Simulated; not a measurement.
# Simulated STM of Rh(110)-(2x1)-Mn, hollow site, part 2 of 3

Aim: Tersoff-Hamann images and vacuum spectra of Rh(110)-(2x1)-Mn, hollow site.

Plane-wave DFT, LDA, built-in PAW (the session's first sound run).

So far, work function, upper face (eV): step 2 (relaxing the slab) 4.23.

## Step 3: Band densities for the images

This step: plane-wave DFT, LDA, built-in PAW; Tersoff-Hamann images.

In the Tersoff-Hamann model the current follows the density of the states between the Fermi level and the bias, at the tip's place. That density is a faint tail, so the mesh is dense, empty bands are added and converged tightly, and narrow windows give the spectrum.

input.yaml

```yaml
crystal:
  lattice:
    - [3.8, 0.0, 0.0]
    - [0.0, 5.374011537, 0.0]
    - [0.0, 0.0, 24.0464181861]
  atoms:
    - { symbol: Rh, position: [0.0, 0.0, 0.3534829983] }
    - { symbol: Rh, position: [0.0, 0.5, 0.3534829983] }
    - { symbol: Rh, position: [0.5, 0.25, 0.4093542252] }
    - { symbol: Rh, position: [0.5, 0.75, 0.4093542252] }
    - { symbol: Rh, position: [0.0, -0.000808809, 0.4601753855] }
    - { symbol: Rh, position: [0.0, 0.500808809, 0.4601753855] }
    - { symbol: Rh, position: [0.5, 0.25, 0.5175102378] }
    - { symbol: Rh, position: [0.5, 0.75, 0.520368318] }
    - { symbol: Rh, position: [0.0, 0.000897946, 0.5692795257] }
    - { symbol: Rh, position: [0.0, 0.499102054, 0.5692795257] }
    - { symbol: Mn, position: [0.5, 0.25, 0.6163684811], spin: 3.5 }
magnetization:
  spin_polarized: true
kpoints:
  mp_grid: { grid: [16, 12, 1] }
hamiltonian:
  xc: lda
scf:
  occupations: { method: fermi_dirac, width: 0.05 }
  convergence: { dr2_threshold: 1.0e-09 }
  n_extra_bands: 23
efield:
  axis: 3
  dipole_correction: true
  ramp_position: 0.97
  ramp_width: 0.06
output:
  band_densities:
    - { e_range: [-0.1, 0] }
    - { e_range: [-0.5, 0] }
    - { e_range: [-1.0, 0] }
    - { e_range: [0, 0.1] }
    - { e_range: [0, 0.5] }
    - { e_range: [0, 1.0] }
    - { e_range: [-2.0, -1.8] }
    - { e_range: [-1.8, -1.6] }
    - { e_range: [-1.6, -1.4] }
    - { e_range: [-1.4, -1.2] }
    - { e_range: [-1.2, -1.0] }
    - { e_range: [-1.0, -0.8] }
    - { e_range: [-0.8, -0.6] }
    - { e_range: [-0.6, -0.4] }
    - { e_range: [-0.4, -0.2] }
    - { e_range: [-0.2, 0.0] }
    - { e_range: [0.0, 0.2] }
    - { e_range: [0.2, 0.4] }
    - { e_range: [0.4, 0.6] }
    - { e_range: [0.6, 0.8] }
    - { e_range: [0.8, 1.0] }
    - { e_range: [1.0, 1.2] }
    - { e_range: [1.2, 1.4] }
    - { e_range: [1.4, 1.6] }
    - { e_range: [1.6, 1.8] }
    - { e_range: [1.8, 2.0] }
  band_residual_tolerance: 0.0001
  dos: { projected: true, e_range: [-5, 4] }
  write_potential: true
  write_density: true
  volumetric_format: npy
```

Run with:

```bash
$ dft run input.yaml --threads 4 --pin off --max-ram 6144MiB --backend cpu --events-out ev --progress --plain --runs-dir out
```

Numbers of over 12 decimals in the logs are rounded to 6 here.

The log of the run:

```text
[...]
Crystal: 11 atoms, lattice volume = 491.058 Å³
Basis set: ecut = 420 eV, 9545 PW (Γ)
Bands: 116, of which v1, the nominal top of the filled ones, is band 93 counted from 1 (92 counted from 0)
Symmetry: 4 space group operations
k-points: 63 of 192
[...]
Starting moments: Σ|m| = 3.5 μB on 1 of 11 sites
[...]
SCF iter   1: F=—  HF=-66625.504600 eV  |F-HF|=—  |Δ(HF+E_count)|=         —  Δρ=3.36e-2 (↑3.36e-2 ↓3.24e-2)  dr2=3.40e1  dr2_m=2.98e-1  M=3.630 μB ∫|m|=4.210 μB  β_m=1.00  ethr=3.10e-3  p=-0.000 e·Å  D=-2.61e-7 V/Å  ΔV_dip=0.00 eV  dr2_dipole=3.35e0  V_vac-E_F(+/−)=6.05/6.05 eV  ⟨swp⟩=8.3  Hψ=65652  notcnv=0  defer=238
[...]
SCF iter  18: F=-66619.534733 eV  HF=-66619.534733 eV  |F-HF|=7.28e-11  |Δ(HF+E_count)|=   3.52e-8  Δρ=6.54e-8 (↑5.79e-8 ↓6.54e-8)  dr2=8.63e-11  dr2_m=8.39e-12  M=3.358 μB ∫|m|=4.667 μB  ethr=1.00e-12  p=0.085 e·Å  D=3.12e-2 V/Å  ΔV_dip=-0.75 eV  dr2_dipole=1.84e-11  V_vac-E_F(+/−)=4.22/4.97 eV  ⟨swp⟩=5.6  Hψ=43965  notcnv=0
SCF 1 converged in 18 iterations: F = -66619.534733 eV  dr2 = 8.63e-11
[...]
WARN: The input density's exchange-correlation potential varies sharply where the density is thin. Do not read a vacuum level from v_tot or v_xc, or from such a field of the output density. On a cell that repeats whose density bears no net charge and no dipole along the vacuum's axis use v_es (v_loc + v_h of the components); under efield.dipole_correction with no amplitude use v_es + v_field, which holds any external [...]
NSCF: frozen V_eff on 26 k-points
efield: sawtooth ramp at fractional position 0.9700 (kept from the solve that this one continues, or follows in the run), width 0.0600; the density the first Hamiltonian is built on has a dipole p = 0.085 e·Å; the dipole correction subtracts the counter field D = 3.12e-2 V/Å, which shifts the + side's vacuum level by -0.75 eV against the − side's; the planar-averaged density in the ramp window peaks in size at 3.7e-6 e/Å³
SCF converged after 18 iterations
Magnetization: 3.3580 μB (94.1790 up, 90.8210 down)
Absolute magnetization: 4.6601 μB (∫|ρ↑−ρ↓|, with the PAW one-centre terms)
[...]
Per-site moments (μB) at R_I (Å): [(-0.053027, 1.058299), (-0.053027, 1.058299), (-0.103488, 1.072815), (-0.0093294, 1.083297), (-0.011545, 1.058299), (-0.011545, 1.058299), (-0.048951, 0.980589), (-0.115044, 1.076561), (-0.058844, 1.066471), (-0.058844, 1.066471), (3.462352, 0.980589)]
Free energy (F): -66619.534733 eV
[...]
Internal energy: -66619.388523 eV  (E = F + TS)
E sigma→0 (E₀):  -66619.461628 eV
Entropy (-TS):   -0.146210 eV (-13.292 meV/atom)
Fermi energy:    3.447560 eV
Dipole field:    D = 0.031184 V/Å  (p = 0.084626 e·Å, saw-weighted, corrected)
Work function:   Φ+ = 4.2153 eV   Φ− = 4.9652 eV
[...]
--- Band table (eV; the first three rows and the last of 126) ---
  k-point 0 ↑: bands = [... 89 lower, 3.2278, 3.4292, 3.4321, 3.5107, 3.5236, 3.6508, 3.7996, 3.9011, ... 19 higher]
  k-point 1 ↑: bands = [... 89 lower, 3.1964, 3.3589, 3.4361, 3.4591, 3.5797, 3.6368, 3.7723, 3.9434, ... 19 higher]
  k-point 2 ↑: bands = [... 89 lower, 3.1191, 3.2315, 3.3662, 3.4458, 3.5894, 3.6739, 3.7122, 3.7790, ... 19 higher]
  k-point 62 ↓: bands = [... 89 lower, 2.7927, 2.8727, 3.2395, 3.5134, 3.5163, 3.7379, 3.9915, 4.1683, ... 19 higher]
--- Band densities, each state counted as filled ---
  window                                       electrons  max residual (eV)  cut levels
  e_range: [-0.1, 0]                 0.984375 + 0.822917             3.3e-6           0
  e_range: [-0.5, 0]                 4.104167 + 3.854167             3.3e-6           0
  e_range: [-1, 0]                   8.572917 + 8.421875             3.3e-6           0
  e_range: [0, 0.1]                  1.052083 + 0.812500             5.5e-6           0
  e_range: [0, 0.5]                  4.859375 + 4.447917             2.6e-5           0
  e_range: [0, 1]                    8.312500 + 7.088542             5.0e-5           0
  e_range: [-2, -1.8]                1.864583 + 1.052083             2.6e-6           0
  e_range: [-1.8, -1.6]              2.046875 + 1.729167             2.7e-6           0
  e_range: [-1.6, -1.4]              2.093750 + 2.104167             2.4e-6           0
  e_range: [-1.4, -1.2]              1.755208 + 1.484375             2.6e-6           0
  e_range: [-1.2, -1]                1.807292 + 1.619792             2.7e-6           0
  e_range: [-1, -0.8]                1.859375 + 1.859375             2.2e-6           0
  e_range: [-0.8, -0.6]              1.859375 + 1.895833             2.6e-6           0
  e_range: [-0.6, -0.4]              1.625000 + 1.656250             2.2e-6           0
  e_range: [-0.4, -0.2]              1.411458 + 1.432292             2.4e-6           0
  e_range: [-0.2, 0]                 1.817708 + 1.578125             3.3e-6           0
  e_range: [0, 0.2]                  1.906250 + 1.796875             7.6e-6           0
  e_range: [0.2, 0.4]                2.067708 + 1.755208             1.0e-5           0
  e_range: [0.4, 0.6]                1.838542 + 1.859375             4.4e-5           0
  e_range: [0.6, 0.8]                1.812500 + 1.177083             5.0e-5           0
  e_range: [0.8, 1]                  0.687500 + 0.500000             4.1e-5           0
  e_range: [1, 1.2]                  0.291667 + 0.567708             4.2e-5           0
  e_range: [1.2, 1.4]                0.286458 + 1.296875             4.7e-5           0
  e_range: [1.4, 1.6]                0.213542 + 1.937500             4.8e-5           0
  e_range: [1.6, 1.8]                0.505208 + 1.276042             3.9e-5           0
  e_range: [1.8, 2]                  0.359375 + 0.588542             3.0e-5           0
```

It took 6.3 min on 4 threads of Intel Xeon Platinum 8375C at 2.90GHz (Ice Lake), shared host; peak memory 4.5 GiB.

Numbers from this step:

```yaml
energy_at_zero_smearing: -66619.4616 eV
total_moment: 3.358 μB
work_function_upper_face: 4.215 eV
work_function_lower_face: 4.965 eV
dipole_along_the_normal: 0.08463 e·Å
decay_constant_at_minus_0p1_v: 1.068 Å⁻¹
decay_constant_at_minus_0p5_v: 1.108 Å⁻¹
decay_constant_at_minus_1_v: 1.137 Å⁻¹
decay_constant_at_plus_0p1_v: 1.067 Å⁻¹
decay_constant_at_plus_0p5_v: 1.085 Å⁻¹
decay_constant_at_plus_1_v: 1.081 Å⁻¹
step_between_the_vacuum_levels: -0.7499 eV
```

Tip height over the top atom over a1 and a2. Constant current at the density 3.306e-06 e/Å^3, sample bias +0.5 V, tip polarisation 0.4 along the up spin.

Ten even steps from '0' (4.71 Å) to '9' (5.19 Å):
```
333344444444444444444444333
222222222223333332222222222
000011111111111111111111000
000000000000000000000000000
000000000000000000000000000
000011111111111111111111000
222222222223333332222222222
333344444444444444444444333
555555566666666666666555555
666677777777777777777777666
777788888888888888888888777
888888999999999999999988888
888999999999999999999999988
888999999999999999999999988
888888999999999999999988888
777788888888888888888888777
666677777777777777777777666
555555566666666666666555555
```
Columns: a1 from 0 to 0.963; rows upwards: a2 from 0 to 0.944.

Tip height over the top atom over a1 and a2. Constant current at the density 5.839e-07 e/Å^3, sample bias -0.1 V.

Ten even steps from '0' (4.86 Å) to '9' (5.12 Å):
```
333333333344444444333333333
111112222222222222222221111
000000000111111111100000000
000000000000000000000000000
000000000000000000000000000
000000000111111111100000000
111112222222222222222221111
333333333344444444333333333
444445555555555555555554444
666666667777777777776666666
777777788888888888888777777
888888889999999999998888888
888889999999999999999998888
888889999999999999999998888
888888889999999999998888888
777777788888888888888777777
666666667777777777776666666
444445555555555555555554444
```
Columns: a1 from 0 to 0.963; rows upwards: a2 from 0 to 0.944.

Tip height over the top atom over a1 and a2. Constant current at the density 6.050e-07 e/Å^3, sample bias -0.1 V, tip polarisation 0.4 along the up spin.

Ten even steps from '0' (4.84 Å) to '9' (5.13 Å):
```
333333333444444444433333333
111112222222222222222221111
000000011111111111111000000
000000000000000000000000000
000000000000000000000000000
000000011111111111111000000
111112222222222222222221111
333333333444444444433333333
444445555555666655555554444
566666667777777777776666666
777777788888888888888777777
778888889999999999998888887
888888999999999999999988888
888888999999999999999988888
778888889999999999998888887
777777788888888888888777777
566666667777777777776666666
444445555555666655555554444
```
Columns: a1 from 0 to 0.963; rows upwards: a2 from 0 to 0.944.

Tip height over the top atom over a1 and a2. Constant current at the density 1.059e-04 e/Å^3, sample bias -0.5 V, tip polarisation 0.4 along the up spin.

Ten even steps from '_' (2.59 Å) to '@' (3.27 Å):
```
------------================================----------
::::::::::::::::::::::::::::::::::::::::::::::::::::::
......................................................
______________________________________________________
______________________________________________________
......................................................
::::::::::::::::::::::::::::::::::::::::::::::::::::::
------------================================----------
======++++++++++++********************++++++++++++====
++++**********############################**********++
******########%%%%%%%%%%%%%%%%%%%%%%%%%%%%########****
##########%%%%%%%%@@@@@@@@@@@@@@@@@@@@%%%%%%%%########
########%%%%%%@@@@@@@@@@@@@@@@@@@@@@@@@@@@%%%%%%######
########%%%%%%@@@@@@@@@@@@@@@@@@@@@@@@@@@@%%%%%%######
##########%%%%%%%%@@@@@@@@@@@@@@@@@@@@%%%%%%%%########
******########%%%%%%%%%%%%%%%%%%%%%%%%%%%%########****
++++**********############################**********++
======++++++++++++********************++++++++++++====
```
Columns: a1 from 0 to 0.963; rows upwards: a2 from 0 to 0.944.

Density over a1 and a2. Constant height 5 Å over the top atom, sample bias -0.1 V, tip polarisation 0.4 along the up spin.

Values in units of 1e-7 e/Å³, 12 rows by 16 columns, each cell a mean:
```
5.1 5.1 5.2 5.2 5.3 5.4 5.4 5.5 5.5 5.5 5.4 5.4 5.3 5.2 5.1 5.1
4.6 4.6 4.7 4.7 4.8 4.8 4.8 4.9 4.9 4.9 4.8 4.8 4.7 4.7 4.7 4.6
4.4 4.4 4.4 4.4 4.5 4.5 4.5 4.5 4.5 4.5 4.5 4.5 4.5 4.4 4.4 4.4
4.5 4.5 4.5 4.5 4.6 4.6 4.7 4.7 4.7 4.7 4.6 4.6 4.6 4.5 4.5 4.5
5.0 5.0 5.0 5.1 5.2 5.2 5.3 5.3 5.3 5.3 5.2 5.2 5.1 5.1 5.0 5.0
5.6 5.6 5.7 5.7 5.8 5.9 6.0 6.1 6.1 6.0 6.0 5.9 5.8 5.7 5.6 5.6
6.4 6.4 6.5 6.7 6.8 6.9 7.0 7.1 7.1 7.1 7.0 6.9 6.7 6.6 6.5 6.4
7.0 7.0 7.1 7.3 7.4 7.6 7.7 7.8 7.8 7.7 7.6 7.5 7.3 7.2 7.1 7.0
7.3 7.3 7.4 7.6 7.8 7.9 8.1 8.1 8.2 8.1 8.0 7.9 7.7 7.5 7.4 7.3
7.1 7.2 7.3 7.5 7.6 7.8 7.9 8.0 8.0 8.0 7.9 7.7 7.6 7.4 7.2 7.2
6.6 6.6 6.7 6.8 7.0 7.1 7.2 7.3 7.3 7.3 7.2 7.0 6.9 6.8 6.6 6.6
5.9 5.9 6.0 6.1 6.2 6.3 6.4 6.5 6.5 6.5 6.4 6.3 6.2 6.1 6.0 5.9
```
Columns: a1 from 0 to 0.963; rows upwards: a2 from 0 to 0.944.

The local density of states 4 A over the top atom by energy, zero at the Fermi level; values in e/(Å³ eV):

| energy (eV) | mean over the cell | over Mn (atom 11) | over Rh (atom 9) |
| --- | --- | --- | --- |
| -1.90 | 4.4e-6 | 5.2e-6 | 4.5e-6 |
| -1.70 | 7.3e-6 | 1.0e-5 | 7.2e-6 |
| -1.50 | 7.7e-6 | 1.2e-5 | 7.3e-6 |
| -1.30 | 1.4e-5 | 2.3e-5 | 1.2e-5 |
| -1.10 | 1.2e-5 | 1.9e-5 | 1.1e-5 |
| -0.90 | 1.2e-5 | 1.9e-5 | 1.2e-5 |
| -0.70 | 8.3e-6 | 1.1e-5 | 8.6e-6 |
| -0.50 | 9.0e-6 | 1.2e-5 | 9.6e-6 |
| -0.30 | 1.5e-5 | 2.1e-5 | 1.4e-5 |
| -0.10 | 3.5e-5 | 5.3e-5 | 3.2e-5 |
| -0.05 | 5.1e-5 | 7.6e-5 | 4.7e-5 |
| 0.05 | 4.8e-5 | 7.9e-5 | 4.2e-5 |
| 0.10 | 4.5e-5 | 7.6e-5 | 4.0e-5 |
| 0.30 | 6.0e-5 | 1.1e-4 | 5.5e-5 |
| 0.50 | 2.7e-5 | 4.6e-5 | 2.5e-5 |
| 0.70 | 2.4e-5 | 3.6e-5 | 2.2e-5 |
| 0.90 | 1.6e-5 | 2.2e-5 | 1.5e-5 |
| 1.10 | 3.4e-5 | 4.8e-5 | 3.2e-5 |
| 1.30 | 1.2e-4 | 2.1e-4 | 1.1e-4 |
| 1.50 | 9.5e-5 | 1.4e-4 | 9.5e-5 |
| 1.70 | 2.5e-4 | 4.2e-4 | 2.2e-4 |
| 1.90 | 4.8e-4 | 7.0e-4 | 4.4e-4 |

The spin polarisation of the vacuum states at 4 A by energy, zero at the Fermi level:

| energy (eV) | mean over the cell | over Mn (atom 11) | over Rh (atom 9) |
| --- | --- | --- | --- |
| -1.90 | 0.658 | 0.556 | 0.699 |
| -1.70 | 0.301 | 0.357 | 0.304 |
| -1.50 | 0.354 | 0.439 | 0.322 |
| -1.30 | 0.370 | 0.508 | 0.317 |
| -1.10 | 0.281 | 0.451 | 0.213 |
| -0.90 | 0.357 | 0.407 | 0.318 |
| -0.70 | 0.188 | 0.313 | 0.132 |
| -0.50 | 0.168 | 0.241 | 0.126 |
| -0.30 | 0.260 | 0.436 | 0.165 |
| -0.10 | 0.161 | 0.320 | 0.0716 |
| -0.05 | 0.107 | 0.261 | 0.0262 |
| 0.05 | 0.668 | 0.787 | 0.589 |
| 0.10 | 0.643 | 0.796 | 0.529 |
| 0.30 | 0.473 | 0.602 | 0.398 |
| 0.50 | 0.140 | 0.277 | 0.0881 |
| 0.70 | 0.0477 | 0.119 | -0.00513 |
| 0.90 | 0.0169 | 0.167 | 0.00823 |
| 1.10 | -0.255 | -0.292 | -0.248 |
| 1.30 | -0.825 | -0.843 | -0.818 |
| 1.50 | -0.602 | -0.512 | -0.624 |
| 1.70 | 0.660 | 0.483 | 0.742 |
| 1.90 | -0.352 | -0.299 | -0.370 |

States from 0 to 1 eV. Planar mean of the window's density against height over the top atom:

| height over the top atom (Å) | planar mean of the window's density (e/Å³) |
| --- | --- |
| 1.50 | 0.00515 |
| 1.75 | 0.00336 |
| 2.00 | 0.00213 |
| 2.25 | 0.00132 |
| 2.50 | 8.1e-4 |
| 2.75 | 4.9e-4 |
| 3.00 | 2.9e-4 |
| 3.25 | 1.7e-4 |
| 3.50 | 1.0e-4 |
| 3.75 | 5.9e-5 |
| 4.00 | 3.4e-5 |
| 4.25 | 2.0e-5 |
| 4.50 | 1.2e-5 |
| 4.75 | 6.7e-6 |
| 5.00 | 3.9e-6 |
| 5.25 | 2.2e-6 |
| 5.50 | 1.3e-6 |
| 5.75 | 7.4e-7 |
| 6.00 | 4.3e-7 |
| 6.25 | 2.5e-7 |
| 6.50 | 1.4e-7 |
| 6.75 | 8.3e-8 |
| 7.00 | 4.8e-8 |
| 7.25 | 2.8e-8 |

Projected DOS per atom over height of the atomic layer and energy from the Fermi level. Layers: Rh2 Rh2 Rh2 Rh2 Rh2 Mn from below.

Ten even steps from '0' (0.16 states/eV) to '9' (3.93 states/eV), each cell a mean:
```
000000
000000
000000
000000
000002
000009
000009
111111
444331
543332
432331
533342
433343
622256
322235
432344
555443
333332
342331
342331
122320
133420
```
Columns: height of the atomic layer (Å) from 8.5 to 14.8 (not evenly spaced); rows upwards: energy from the Fermi level (eV) from -4.97 to 3.92.

Site moment by atom:

| atom | site moment (μB) |
| --- | --- |
| Rh1 | -0.05 |
| Rh2 | -0.05 |
| Rh3 | -0.10 |
| Rh4 | -0.01 |
| Rh5 | -0.01 |
| Rh6 | -0.01 |
| Rh7 | -0.05 |
| Rh8 | -0.12 |
| Rh9 | -0.06 |
| Rh10 | -0.06 |
| Mn11 | 3.46 |

Spin density in the cb plane at fractional x = 0.500, with atoms of Rh and Mn within 0.2 Å of it.

Ten even steps from '0' (-0.1 e/Å³) to '9' (5.2 e/Å³), each cell a mean:
```
00000000000000000000000000000000000000000000
00000000000000000000000000000000000000000000
00000000000000000000000000000000000000000000
00000000000000000000000000000000000000000000
00000000000000000000000000000000000000000000
00000000000000000000000000000000000000000000
00000000000000000000000000000000000000000000
00000000000000000000000000000000000000000000
00000000000000000000000111000000000000000000
00000000000000000000001573000000000000000000
00000000000000000000001793000000000000000000
00000000000000000000001331000000000000000000
00000000000000000000000000000000000000000000
00000000000000000000000000000000000000000000
```
Columns run along c (16.0 Å, from fractional 0.26 to 0.93 of the cell), rows up along b (5.4 Å). Atoms in or near the plane, at fractional coordinates: Rh at (0.41, 0.25), Rh at (0.41, 0.75), Rh at (0.52, 0.25), Rh at (0.52, 0.75), Mn at (0.62, 0.25).

Band density in the cb plane at fractional x = 0.500, with atoms of Rh and Mn within 0.2 Å of it.

Values in Å⁻³, 8 rows by 16 columns, each cell a mean:
```
0.00 0.00 0.00 0.01 0.01 0.00 0.02 0.01 0.00 0.00 0.00 0.00 0.00 0.00 0.00 0.00
0.00 0.00 0.01 0.08 0.05 0.03 0.10 0.03 0.00 0.00 0.00 0.00 0.00 0.00 0.00 0.00
0.00 0.00 0.01 0.05 0.03 0.02 0.07 0.02 0.00 0.00 0.00 0.00 0.00 0.00 0.00 0.00
0.00 0.00 0.00 0.01 0.00 0.00 0.01 0.00 0.00 0.00 0.00 0.00 0.00 0.00 0.00 0.00
0.00 0.00 0.00 0.01 0.01 0.00 0.01 0.00 0.00 0.00 0.00 0.00 0.00 0.00 0.00 0.00
0.00 0.00 0.00 0.06 0.03 0.02 0.06 0.01 0.05 0.02 0.00 0.00 0.00 0.00 0.00 0.00
0.00 0.00 0.00 0.05 0.03 0.01 0.04 0.01 0.03 0.01 0.00 0.00 0.00 0.00 0.00 0.00
0.00 0.00 0.00 0.00 0.00 0.00 0.00 0.00 0.00 0.00 0.00 0.00 0.00 0.00 0.00 0.00
```
Columns run along c (16.0 Å, from fractional 0.26 to 0.93 of the cell), rows up along b (5.4 Å). Atoms in or near the plane, at fractional coordinates: Rh at (0.41, 0.25), Rh at (0.41, 0.75), Rh at (0.52, 0.25), Rh at (0.52, 0.75), Mn at (0.62, 0.25).

Band density in the cb plane at fractional x = 0.500, with atoms of Rh and Mn within 0.2 Å of it.

Ten steps, logarithmic in the rise over the least value, from '0' (0.00 Å⁻³) to '9' (0.47 Å⁻³), each cell a mean:
```
00111212344421123443211111100000000000000000
00011223577752247776421110000000000000000000
00011235799973369998631000000000000000000000
00011235799973379999631000000000000000000000
00011224688863258887531100000000000000000000
00111222456542135665311111000000000000000000
00111211233321122332111111110000000000000000
00111111244421123332111222210000000000000000
00011123577752246665212454321000000000000000
00011124689863258887325886421000000000000000
00011124789863258986426997531000000000000000
00011123688863257786324675321000000000000000
00011112456532135554211333211000000000000000
00111211223221112222111222110000000000000000
```
Columns run along c (16.0 Å, from fractional 0.26 to 0.93 of the cell), rows up along b (5.4 Å). Atoms in or near the plane, at fractional coordinates: Rh at (0.41, 0.25), Rh at (0.41, 0.75), Rh at (0.52, 0.25), Rh at (0.52, 0.75), Mn at (0.62, 0.25).

By hand: a state at energy E under a flat barrier decays with κ = 0.512 √(barrier in eV) Å⁻¹. For the window at +0.1 V the mean barrier is 4.22 − (+0.05) = 4.17 eV, so κ = 1.05 Å⁻¹ for states at the zone centre; the fit gives 1.07 Å⁻¹. It is larger, as for states with momentum along the surface, which decay faster.

Over the biases and setpoints the corrugation runs from 0.25 to 0.92 Å.

(Part 2 of 3 ends here.)

[Logs are printed without paths, hosts, clocks, repeated set-up lines and the standing remarks that a program may print on its own settings, such as how far it seeks lower states.]

[Hosts, paths, dates, database ids (printed as entryN), source tags and the programs' standing remarks are cut or masked in the printed files.]
